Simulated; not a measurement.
# How fast states decay through TiZnI3F3

Wanted: the relaxed cell of TiZnI3F3, its band edges and its decay constants. It is built by putting I for part of the F in the TiZnF6 structure of space group R-3, with the volume rescaled by atomic radii. The parent structure comes from the Materials Project.

Main program and level: unnamed code; PBE DFT, plane waves, PAW files, in the first sound run; inputs show where later runs differ.

The structure was built from a prototype and need not be the compound's stable phase.

## (1) The structure

The structure is triclinic, space group P1 (No. 1). Conventional cell: a = 6.151 Å, b = 6.151 Å, c = 6.535 Å, α = 61.92°, β = 61.92°, γ = 60.00°. Nearest to Ti lie 3 F at 2.27 Å and 3 I at 2.27 Å. Nearest to Zn lie 3 I at 2.44 Å and 3 F at 2.44 Å. Nearest to F lie 1 Ti at 2.27 Å. Nearest to I lie 1 Ti at 2.27 Å and 1 Zn at 2.44 Å. Nearest to F lie 1 Ti at 2.27 Å. It derives from TiZnF6. I for part of the F in the TiZnF6 structure of space group R-3. Farther neighbours and most contacts between anions are not listed.

## (2) Relaxing the new crystal

The substituted atoms don't fit the parent's cell, so cell and atoms relax together. A small smearing keeps the run stable in case the gap closes on the way.

input.yaml

```yaml
crystal:
  lattice:
    - [3.0754776814, 1.7756278673, 5.4855251563]
    - [-3.0754776814, 1.7756278673, 5.4855251563]
    - [0.0, -3.5512557345, 5.4855251563]
  atoms:
    - { symbol: Ti, position: [0.0, 0.0, 0.0] }
    - { symbol: Zn, position: [0.5, 0.5, 0.5] }
    - { symbol: F, position: [0.75981143, 0.12432355, 0.35588418] }
    - { symbol: I, position: [0.35588418, 0.75981143, 0.12432355] }
    - { symbol: I, position: [0.87567645, 0.64411582, 0.24018857] }
    - { symbol: F, position: [0.64411582, 0.24018857, 0.87567645] }
    - { symbol: I, position: [0.24018857, 0.87567645, 0.64411582] }
    - { symbol: F, position: [0.12432355, 0.35588418, 0.75981143] }
kpoints:
  mp_grid: { grid: [4, 4, 4] }
scf:
  occupations: { method: gaussian, width: 0.03 }
hamiltonian:
  xc: pbe
output:
  forces: true
  stress: true
relax:
  f_tol: 0.02
  max_steps: 60
  cell: {}
```

The run is started by

```sh
dft run input.yaml --threads 2 --pin off --max-ram 4096MiB --backend cpu --events-out ev --progress --plain --runs-dir out
```

Numbers of over 12 decimals in the logs are rounded to 6 here.

The program printed:

```text
Engine: dft, aarch64-unknown-linux-gnu
Pseudopotentials: kind: paw
Pseudopotential: Ti, paw, valence charge 12, recommended cutoff 420 eV (normal), Ti.paw
Pseudopotential: Zn, paw, valence charge 12, recommended cutoff 420 eV (normal), Zn.paw
Pseudopotential: F, paw, valence charge 7, recommended cutoff 420 eV (normal), F.paw
Pseudopotential: I, paw, valence charge 17, recommended cutoff 420 eV (normal), I.paw
Functional definition: PBE
  parameter kappa = 0.804
  parameter beta = 0.066725
  exchange = pbe_x(kappa = kappa, mu = beta*pi^2/3)
  correlation = pbe_c(beta = beta)
Crystal: 8 atoms, lattice volume = 179.736 Å³
Basis set: ecut = 420 eV, 3505 PW (Γ), exchange–correlation on 90×90×90 points (8 copies of the dense FFT grid, shifted against one another)
Bands: 58, of which v1, the nominal top of the filled ones, is band 48 counted from 1 (47 counted from 0)
Symmetry: 1 space group operations
Space group: P1 (ITA 1), of the structure as read, at distance tolerance 5.6e-5 Å
k-points: 36 of 64 (time reversal used)
Non-local potential: Ti, projectors of the file, l = 0: 3, l = 1: 2, l = 2: 3, l = 3: 1
Non-local potential: Zn, projectors of the file, l = 0: 2, l = 1: 2, l = 2: 3, l = 3: 1
Non-local potential: F, projectors of the file, l = 0: 2, l = 1: 2, l = 2: 1
Non-local potential: I, projectors of the file, l = 0: 2, l = 1: 2, l = 2: 2, l = 3: 2
PAW form: soft (Blöchl's): semilocal exchange-correlation on the pseudo side does not see the compensation charge
PAW one-centre angular grid: Ti, 590 points (default); XC on 64 Gauss nodes
PAW one-centre angular grid: Zn, 590 points (default); XC on 64 Gauss nodes
PAW one-centre angular grid: F, 110 points (default); XC on 64 Gauss nodes
PAW one-centre angular grid: I, 590 points (default); XC on 64 Gauss nodes
Initial density: superposition of atomic densities (neutral atoms: chi_scale 0, normalization atom), corrected by the library's trained network
Initial wavefunctions: pseudopotential atomic-orbital guess
Functional: x = pbe(κ = 0.804, μ = 0.219515), c = pbe(β = 0.066725)
SCF iter   1: F=—  HF=-30780.845308 eV  |F-HF|=—  |Δ(HF+E_count)|=         —  Δρ=6.16e-3  dr2=1.20e-1  ethr=1.77e-3  ⟨swp⟩=8.4  Hψ=9516  notcnv=0  defer=29
preconditioner: auto → Resta (q_TF=auto, 2.458 Å⁻¹)  ε∞=4.9  [insulator: Δε(μ)=1.123 eV  Ē_g=10.703 eV  σ=0.030 eV  W_gap=1.00  n_scr=52 (ndim 8)  ℏωp=21.1 eV  f_vac=0.159  D(μ)=0.00/eV (n_scr^D=0)  ε∞_Penn≈4.9]
SCF iter   2: F=—  HF=-30780.847464 eV  |F-HF|=—  |Δ(HF+E_count)|=   2.16e-3  Δρ=5.49e-3  dr2=8.97e-2  ethr=1.25e-4  ⟨swp⟩=3.7  Hψ=3967  notcnv=0  defer=146
SCF iter   3: F=—  HF=-30780.837303 eV  |F-HF|=—  |Δ(HF+E_count)|=   1.02e-2  Δρ=1.82e-3  dr2=5.82e-3  ethr=9.35e-5  ⟨swp⟩=3.0  Hψ=2296  notcnv=0  defer=146
SCF iter   4: F=—  HF=-30780.837188 eV  |F-HF|=—  |Δ(HF+E_count)|=   1.15e-4  Δρ=5.79e-4  dr2=8.67e-4  ethr=6.06e-6  ⟨swp⟩=2.4  Hψ=3083  notcnv=0  defer=146
SCF iter   5: F=—  HF=-30780.837183 eV  |F-HF|=—  |Δ(HF+E_count)|=   4.51e-6  Δρ=2.51e-4  dr2=1.40e-4  ethr=9.03e-7  ⟨swp⟩=2.0  Hψ=3071  notcnv=0  defer=146
SCF iter   6: F=—  HF=-30780.837222 eV  |F-HF|=—  |Δ(HF+E_count)|=   3.90e-5  Δρ=1.11e-4  dr2=3.18e-5  ethr=1.46e-7  ⟨swp⟩=2.0  Hψ=2902  notcnv=0  defer=146
SCF iter   7: F=—  HF=-30780.837263 eV  |F-HF|=—  |Δ(HF+E_count)|=   4.03e-5  Δρ=5.64e-5  dr2=5.41e-6  ethr=3.32e-8  ⟨swp⟩=2.0  Hψ=2783  notcnv=0  defer=146
SCF iter   8: F=—  HF=-30780.837265 eV  |F-HF|=—  |Δ(HF+E_count)|=   1.92e-6  Δρ=3.29e-5  dr2=1.58e-6  ethr=5.64e-9  ⟨swp⟩=2.0  Hψ=2965  notcnv=0  defer=146
SCF iter   9: F=—  HF=-30780.837265 eV  |F-HF|=—  |Δ(HF+E_count)|=   5.02e-7  Δρ=7.22e-6  dr2=1.27e-7  ethr=1.65e-9  ⟨swp⟩=2.0  Hψ=2911  notcnv=0  defer=146
SCF iter  10: F=-30780.837265 eV  HF=-30780.837265 eV  |F-HF|=1.08e-8  |Δ(HF+E_count)|=   1.80e-7  Δρ=2.58e-6  dr2=1.35e-8  ethr=1.04e-10  ⟨swp⟩=4.9  Hψ=6912  notcnv=0
SCF 1 converged in 10 iterations: F = -30780.837265 eV  dr2 = 1.35e-8
  greatest PAW one-centre occupation: 0.999 electrons in one spin orbital (limit 2), on the I atom at site 6 (counted from 0), in its partial waves of l = 2
relax step   1: F+E_penalty+E_count = -30780.83726528 eV  Δ(F+E_penalty+E_count) = +0.000e0 eV  max|allowed force component| = 1.063e1 eV/Å  Δτ_max = 0.0000 Å  P = +15.526 GPa  Ω = 179.736 Å³  (10 SCF iters, dr2 threshold 1.00e-7 eV, accepted)
Crystal: 8 atoms, lattice volume = 189.152 Å³
Basis set: ecut = 420 eV, 3711 PW (Γ), exchange–correlation on 90×90×90 points (8 copies of the dense FFT grid, shifted against one another)
Initial density: handed on by an earlier stage of this run
Initial wavefunctions: those handed on with the density
SCF iter   1: F=—  HF=-30785.503666 eV  |F-HF|=—  |Δ(HF+E_count)|=         —  Δρ=3.52e-2  dr2=4.37e0  ethr=3.10e-3  ⟨swp⟩=8.4  Hψ=8734  notcnv=0
preconditioner: auto → Resta (q_TF=auto, 2.437 Å⁻¹)  ε∞=4.7  [insulator: Δε(μ)=1.107 eV  Ē_g=10.749 eV  σ=0.030 eV  W_gap=1.00  n_scr=56 (ndim 8)  ℏωp=20.6 eV  f_vac=0.159  D(μ)=0.00/eV (n_scr^D=0)  ε∞_Penn≈4.7]
SCF iter   2: F=—  HF=-30785.212242 eV  |F-HF|=—  |Δ(HF+E_count)|=   2.91e-1  Δρ=4.36e-2  dr2=6.19e0  ethr=3.10e-3  ⟨swp⟩=3.4  Hψ=4011  notcnv=0  defer=144
preconditioner: auto → LDOS  [metal: Δε(μ)=0.020 eV  Ē_g=9.955 eV  σ=0.030 eV  W_gap=0.34  n_scr=56 (ndim 8)  ℏωp=20.6 eV  f_vac=0.160  D(μ)=5.89/eV (n_scr^D=52)  β→1.0]
SCF iter   3: F=—  HF=-30784.747342 eV  |F-HF|=—  |Δ(HF+E_count)|=   4.65e-1  Δρ=6.83e-3  dr2=6.01e-2  ethr=3.10e-3  ⟨swp⟩=3.0  Hψ=2794  notcnv=0  defer=144
SCF iter   4: F=—  HF=-30784.746261 eV  |F-HF|=—  |Δ(HF+E_count)|=   1.08e-3  Δρ=2.65e-3  dr2=1.25e-2  ethr=6.26e-5  ⟨swp⟩=3.0  Hψ=3971  notcnv=0  defer=144
SCF iter   5: F=—  HF=-30784.746190 eV  |F-HF|=—  |Δ(HF+E_count)|=   7.19e-5  Δρ=1.34e-3  dr2=4.25e-3  ethr=1.31e-5  ⟨swp⟩=3.0  Hψ=3888  notcnv=0  defer=144
SCF iter   6: F=—  HF=-30784.746252 eV  |F-HF|=—  |Δ(HF+E_count)|=   6.23e-5  Δρ=3.54e-4  dr2=1.81e-4  ethr=4.42e-6  ⟨swp⟩=2.0  Hψ=2684  notcnv=0  defer=144
SCF iter   7: F=—  HF=-30784.746294 eV  |F-HF|=—  |Δ(HF+E_count)|=   4.19e-5  Δρ=1.50e-4  dr2=5.25e-5  ethr=1.88e-7  ⟨swp⟩=2.0  Hψ=2952  notcnv=0  defer=144
SCF iter   8: F=—  HF=-30784.746293 eV  |F-HF|=—  |Δ(HF+E_count)|=   5.22e-7  Δρ=4.54e-5  dr2=4.56e-6  ethr=5.47e-8  ⟨swp⟩=2.8  Hψ=3034  notcnv=0  defer=144
SCF iter   9: F=-30784.746293 eV  HF=-30784.746293 eV  |F-HF|=9.23e-8  |Δ(HF+E_count)|=   5.22e-8  Δρ=1.30e-5  dr2=1.96e-7  ethr=8.33e-10  ⟨swp⟩=5.0  Hψ=8172  notcnv=0
SCF 2 converged in 9 iterations: F = -30784.746293 eV  dr2 = 1.96e-7
[...]
relax step  35: F+E_penalty+E_count = -30788.83625566 eV  Δ(F+E_penalty+E_count) = -7.125e-3 eV  max|allowed force component| = 3.123e-2 eV/Å  Δτ_max = 0.0376 Å  P = +0.065 GPa  Ω = 264.777 Å³  energy of the carried Pulay correction = -6.446e-2 eV  (8 SCF iters, dr2 threshold 2.92e-7 eV, accepted)
relax step  36: F+E_penalty+E_count = -30788.83722192 eV  Δ(F+E_penalty+E_count) = -9.663e-4 eV  max|allowed force component| = 7.048e-3 eV/Å  Δτ_max = 0.0112 Å  P = +0.001 GPa  Ω = 264.612 Å³  energy of the carried Pulay correction = -6.408e-2 eV  (8 SCF iters, dr2 threshold 6.10e-8 eV, accepted)
relax step  37: F+E_penalty+E_count = -30788.91910359 eV  Δ(F+E_penalty+E_count) = -8.188e-2 eV  max|allowed force component| = 9.780e-3 eV/Å  Δτ_max = 0.0000 Å  P = +0.300 GPa  Ω = 264.612 Å³  stress off target by 3.85e-1 GPa  SCF on the basis re-selected at this cell (its energy is not comparable with the rows above)  (12 SCF iters)
relax step  38: F+E_penalty+E_count = -30788.92237434 eV  Δ(F+E_penalty+E_count) = -3.271e-3 eV  max|allowed force component| = 2.256e-2 eV/Å  Δτ_max = 0.0422 Å  P = +0.095 GPa  Ω = 273.862 Å³  energy of the carried Pulay correction = -1.024e-2 eV  (9 SCF iters, dr2 threshold 3.71e-7 eV, accepted)
relax step  39: F+E_penalty+E_count = -30788.91747592 eV  Δ(F+E_penalty+E_count) = +4.898e-3 eV  max|allowed force component| = 2.207e-2 eV/Å  Δτ_max = 0.0180 Å  P = -0.015 GPa  Ω = 278.886 Å³  energy of the carried Pulay correction = -1.721e-2 eV  (9 SCF iters, dr2 threshold 5.65e-8 eV, accepted)
relax step  40: F+E_penalty+E_count = -30788.91710735 eV  Δ(F+E_penalty+E_count) = +3.686e-4 eV  max|allowed force component| = 4.864e-3 eV/Å  Δτ_max = 0.0038 Å  P = +0.004 GPa  Ω = 279.184 Å³  energy of the carried Pulay correction = -1.765e-2 eV  (7 SCF iters, dr2 threshold 3.04e-8 eV, accepted)
relax step  41: F+E_penalty+E_count = -30788.93783498 eV  Δ(F+E_penalty+E_count) = -2.073e-2 eV  max|allowed force component| = 6.495e-3 eV/Å  Δτ_max = 0.0000 Å  P = +0.041 GPa  Ω = 279.184 Å³  stress off target by 1.14e-1 GPa  SCF on the basis re-selected at this cell (its energy is not comparable with the rows above)  (10 SCF iters)
relax step  42: F+E_penalty+E_count = -30788.93703735 eV  Δ(F+E_penalty+E_count) = +7.976e-4 eV  max|allowed force component| = 3.303e-3 eV/Å  Δτ_max = 0.0166 Å  P = +0.013 GPa  Ω = 281.562 Å³  energy of the carried Pulay correction = -2.238e-3 eV  (9 SCF iters, dr2 threshold 3.22e-8 eV, accepted)
relax step  43: F+E_penalty+E_count = -30788.93517064 eV  Δ(F+E_penalty+E_count) = +1.867e-3 eV  max|allowed force component| = 5.892e-3 eV/Å  Δτ_max = 0.0199 Å  P = -0.002 GPa  Ω = 283.838 Å³  energy of the carried Pulay correction = -4.541e-3 eV  (13 SCF iters, accepted)
iter 1 solved again at ethr=6.20e-7 eV; its pass at ethr=3.10e-3 eV (dr2=5.95e-4 eV) is discarded
SCF iter   1: F=—  HF=-30788.925835 eV  |F-HF|=—  |Δ(HF+E_count)|=         —  Δρ=3.58e-4  dr2=2.58e-5  ethr=6.20e-7  ⟨swp⟩=3.9  Hψ=14438  notcnv=0
preconditioner: auto → Resta (q_TF=auto, 2.277 Å⁻¹)  ε∞=4.4  [insulator: Δε(μ)=1.753 eV  Ē_g=8.668 eV  σ=0.030 eV  W_gap=1.00  n_scr=58 (ndim 8)  ℏωp=15.9 eV  f_vac=0.337  D(μ)=0.00/eV (n_scr^D=0)  ε∞_Penn≈4.4]
SCF iter   2: F=—  HF=-30788.935689 eV  |F-HF|=—  |Δ(HF+E_count)|=   9.85e-3  Δρ=1.80e-4  dr2=3.93e-6  ethr=2.69e-8  ⟨swp⟩=3.3  Hψ=4037  notcnv=0
SCF iter   3: F=—  HF=-30788.939858 eV  |F-HF|=—  |Δ(HF+E_count)|=   4.17e-3  Δρ=5.96e-5  dr2=2.81e-6  ethr=4.09e-9  ⟨swp⟩=3.5  Hψ=4511  notcnv=0
SCF iter   4: F=—  HF=-30788.940290 eV  |F-HF|=—  |Δ(HF+E_count)|=   4.31e-4  Δρ=2.97e-5  dr2=1.34e-6  ethr=2.92e-9  ⟨swp⟩=2.4  Hψ=3489  notcnv=0
SCF iter   5: F=—  HF=-30788.940418 eV  |F-HF|=—  |Δ(HF+E_count)|=   1.28e-4  Δρ=1.33e-5  dr2=4.29e-7  ethr=1.39e-9  ⟨swp⟩=2.0  Hψ=2940  notcnv=0
SCF iter   6: F=—  HF=-30788.940438 eV  |F-HF|=—  |Δ(HF+E_count)|=   2.04e-5  Δρ=4.91e-6  dr2=1.14e-7  ethr=4.47e-10  ⟨swp⟩=2.0  Hψ=2916  notcnv=0
SCF iter   7: F=—  HF=-30788.940440 eV  |F-HF|=—  |Δ(HF+E_count)|=   1.71e-6  Δρ=1.64e-6  dr2=1.90e-8  ethr=1.19e-10  ⟨swp⟩=2.0  Hψ=2915  notcnv=0
SCF iter   8: F=—  HF=-30788.940440 eV  |F-HF|=—  |Δ(HF+E_count)|=   1.78e-7  Δρ=6.74e-7  dr2=1.68e-9  ethr=1.98e-11  ⟨swp⟩=2.0  Hψ=2736  notcnv=0
SCF iter   9: F=—  HF=-30788.940440 eV  |F-HF|=—  |Δ(HF+E_count)|=  2.18e-11  Δρ=2.16e-7  dr2=2.10e-10  ethr=1.75e-12  ⟨swp⟩=2.0  Hψ=3221  notcnv=0
SCF iter  10: F=-30788.940440 eV  HF=-30788.940440 eV  |F-HF|=2.18e-11  |Δ(HF+E_count)|=  1.24e-10  Δρ=1.41e-7  dr2=6.01e-11  ethr=1.00e-12  ⟨swp⟩=4.6  Hψ=6956  notcnv=0
SCF 44 converged in 10 iterations: F = -30788.940440 eV  dr2 = 6.01e-11
relax step  44: F+E_penalty+E_count = -30788.94044035 eV  Δ(F+E_penalty+E_count) = -5.270e-3 eV  max|allowed force component| = 5.808e-3 eV/Å  Δτ_max = 0.0000 Å  P = +0.008 GPa  Ω = 283.838 Å³  stress off target by 4.41e-2 GPa  SCF on the basis re-selected at this cell (its energy is not comparable with the rows above)  (10 SCF iters)
basis re-selected at this cell: Δ(F+E_penalty+E_count) = -5.270e-3 eV, ΔP = +0.010 GPa vs the last step (what re-selecting the basis moved, of the pressure what is left beyond the Pulay correction that the steps carried, after the strain that the cell walked since its last selection, with what the two solves' SCF thresholds leave and, on support functions, any second-order correction that the steps lacked; it is no m [...]
SCF converged after 10 iterations
Free energy (F): -30788.940440 eV
Harris-Foulkes:  -30788.940440 eV  (|F-HF|=2.18e-11)
Internal energy: -30788.940440 eV  (E = F + TS)
E sigma→0 (E₀):  -30788.940440 eV
Fermi energy:    2.247525 eV
--- Per-component energies (eV) ---
  E_band       = -1880.018696
  E_kinetic    = 1580.522323
  E_local      = -14428.196827  (includes V_loc(G=0)·N_el)
  E_nonlocal   = 565.861664
  E_hartree    = 6637.686364
  E_xc         = -854.129762
  E_vxc        = -860.696981  (∫ρ·V_xc dr)
  E_paw        = -17923.692812  (= ΣΔE_a)
  E_vpaw       = -2012.887895  (= ΣTr[D̂ρ^β])
  E_aug_tail   = 0.005804  (compensation charges beyond the density's cutoff)
  E_ewald      = -6366.997195
  E_smearing   = -0.000000  (= −TS)
  E_closure    = -0.000000  (closes the sum)
  Σ components = -30788.940440   (vs F -30788.940440, Δ=0.00e0)
--- Forces (eV/Å), atoms counted from 1 ---
  atom   1  Ti     0.00139743    -0.00332614     0.00172452
  atom   2  Zn    -0.00022563     0.00047886     0.00103726
  atom   3  F      0.00073712    -0.00015053    -0.00063818
  atom   4  I     -0.00395838     0.00170774    -0.00580832
  atom   5  I      0.00251013    -0.00186905     0.00121756
  atom   6  F     -0.00534062     0.00138957    -0.00009398
  atom   7  I      0.00252715     0.00175146     0.00353564
  atom   8  F      0.00235566     0.00001849    -0.00097447
  max |Σ_I F_I| component: 2.87e-6 eV/Å
--- Stress (GPa, compression-positive) ---
        0.030366      -0.022122      -0.009179
       -0.022122       0.004658      -0.000746
       -0.009179      -0.000746      -0.012521
  P = ⅓ Tr σ = 0.0075 GPa (0.075 kbar)
--- Relaxed structure (40 steps of the walk, 37 accepted, 4 SCFs on fresh bases) ---
  F+E_penalty+E_count = -30788.94044035 eV   max|allowed force component| = 5.808e-3 eV/Å   (the final SCF, on the basis selected at the relaxed cell)
  cell:  # Å, volume = 283.8383 Å³
    - [3.584407, 2.162602, 6.012248]
    - [-3.804483, 2.191874, 6.126159]
    - [-0.084687, -4.174730, 6.011021]
  atoms:
    - { symbol: Ti, position: [-0.014739, 0.046700, -0.019014] }
    - { symbol: Zn, position: [0.410915, 0.763166, 0.416828] }
    - { symbol: F, position: [0.948576, 0.171736, 0.151808] }
    - { symbol: I, position: [0.401330, 0.718099, 0.098518] }
    - { symbol: I, position: [0.780767, 0.731149, 0.405072] }
    - { symbol: F, position: [0.723216, 0.176572, 0.938718] }
    - { symbol: I, position: [0.089405, 0.724140, 0.790057] }
    - { symbol: F, position: [0.160529, 0.168439, 0.718012] }
```

The job ended after 17 min (2 threads of Arm Neoverse V1, shared host; peak memory 0.83 GiB).

The steps of the relaxation (22 of 44):

| step | energy less that of the first step (eV) | largest force component (eV/Å) | pressure (GPa) | volume (Å³) |
| --- | --- | --- | --- | --- |
| 1 | 0.0000 | 10.6296 | 15.53 | 179.74 |
| 3 | -5.3468 | 2.5557 | 1.63 | 189.62 |
| 5 | -5.7276 | 3.7969 | 6.09 | 195.09 |
| 7 | -6.4486 | 0.5574 | 0.08 | 200.59 |
| 9 | -6.8894 | 0.8237 | 0.62 | 208.59 |
| 11 | -7.1381 | 0.2204 | -0.06 | 212.37 |
| 13 | -7.1878 | 0.3158 | 0.22 | 212.18 |
| 15 | -7.2404 | 0.1404 | -0.07 | 213.63 |
| 17 | -7.3035 | 0.3722 | -0.07 | 216.51 |
| 19 | -7.4160 | 0.3929 | 0.42 | 222.91 |
| 21 | -7.4556 | 0.6288 | 0.61 | 229.00 |
| 24 | -7.5506 | 0.0772 | 0.25 | 229.73 |
| 26 | -7.5602 | 0.0661 | -0.10 | 231.25 |
| 28 | -7.5652 | 0.0384 | 0.06 | 230.78 |
| 30 | -7.5673 | 0.0353 | -0.03 | 230.96 |
| 32* | -7.8709 | 0.0474 | 1.93 | 230.89 |
| 34 | -7.9919 | 0.0684 | -0.13 | 265.52 |
| 36 | -8.0000 | 0.0070 | 0.00 | 264.61 |
| 38 | -8.0851 | 0.0226 | 0.10 | 273.86 |
| 40 | -8.0798 | 0.0049 | 0.00 | 279.18 |
| 42 | -8.0998 | 0.0033 | 0.01 | 281.56 |
| 44* | -8.1032 | 0.0058 | 0.01 | 283.84 |

Relaxation steps marked * repeat the geometry before them on a plane-wave basis chosen anew for their cell, so energy and pressure can jump there. Other such steps can lie between the rows shown. Relaxation steps 5, 21, 27 were tried and not accepted.

| cell as run | before | after | change |
| --- | --- | --- | --- |
| a (Å) | 6.535 | 7.326 | +12.1 % |
| b (Å) | 6.535 | 7.537 | +15.3 % |
| c (Å) | 6.535 | 7.319 | +12.0 % |
| α (°) | 56.15 | 59.50 | +6.0 % |
| β (°) | 56.15 | 60.00 | +6.9 % |
| γ (°) | 56.15 | 59.61 | +6.2 % |
| volume (Å³/atom) | 22.47 | 35.48 | +57.9 % |

The atoms that moved most (Å, as changes of fractional coordinates times the final cell):

| atom | dx | dy | dz | length |
| --- | --- | --- | --- | --- |
| Zn2 | -1.313 | 0.731 | 0.577 | 1.610 |
| I7 | 0.024 | -1.267 | -0.958 | 1.589 |
| F3 | 0.514 | 1.364 | 0.199 | 1.471 |
| F8 | 0.846 | -0.158 | -1.182 | 1.462 |
| I5 | -0.685 | -0.703 | 0.954 | 1.369 |
| F6 | 0.520 | -0.232 | 0.465 | 0.735 |
| I4 | 0.324 | 0.115 | -0.137 | 0.370 |
| Ti1 | -0.229 | 0.150 | 0.083 | 0.286 |

This step gave:

| Quantity | Value |
| --- | --- |
| free energy | -30788.9404 eV |
| Fermi energy | 2.248 eV |
| pressure | 0.007501 GPa |

The largest force component on a free atom ends at 0.0058 eV/Å.

[end of part 1 of 3]

[Logs are printed without paths, hosts, clocks, repeated set-up lines and the standing remarks that a program may print on its own settings, such as how far it seeks lower states.]

[Hosts, paths, dates, database ids (printed as entryN), source tags and the programs' standing remarks are cut or masked in the printed files.]
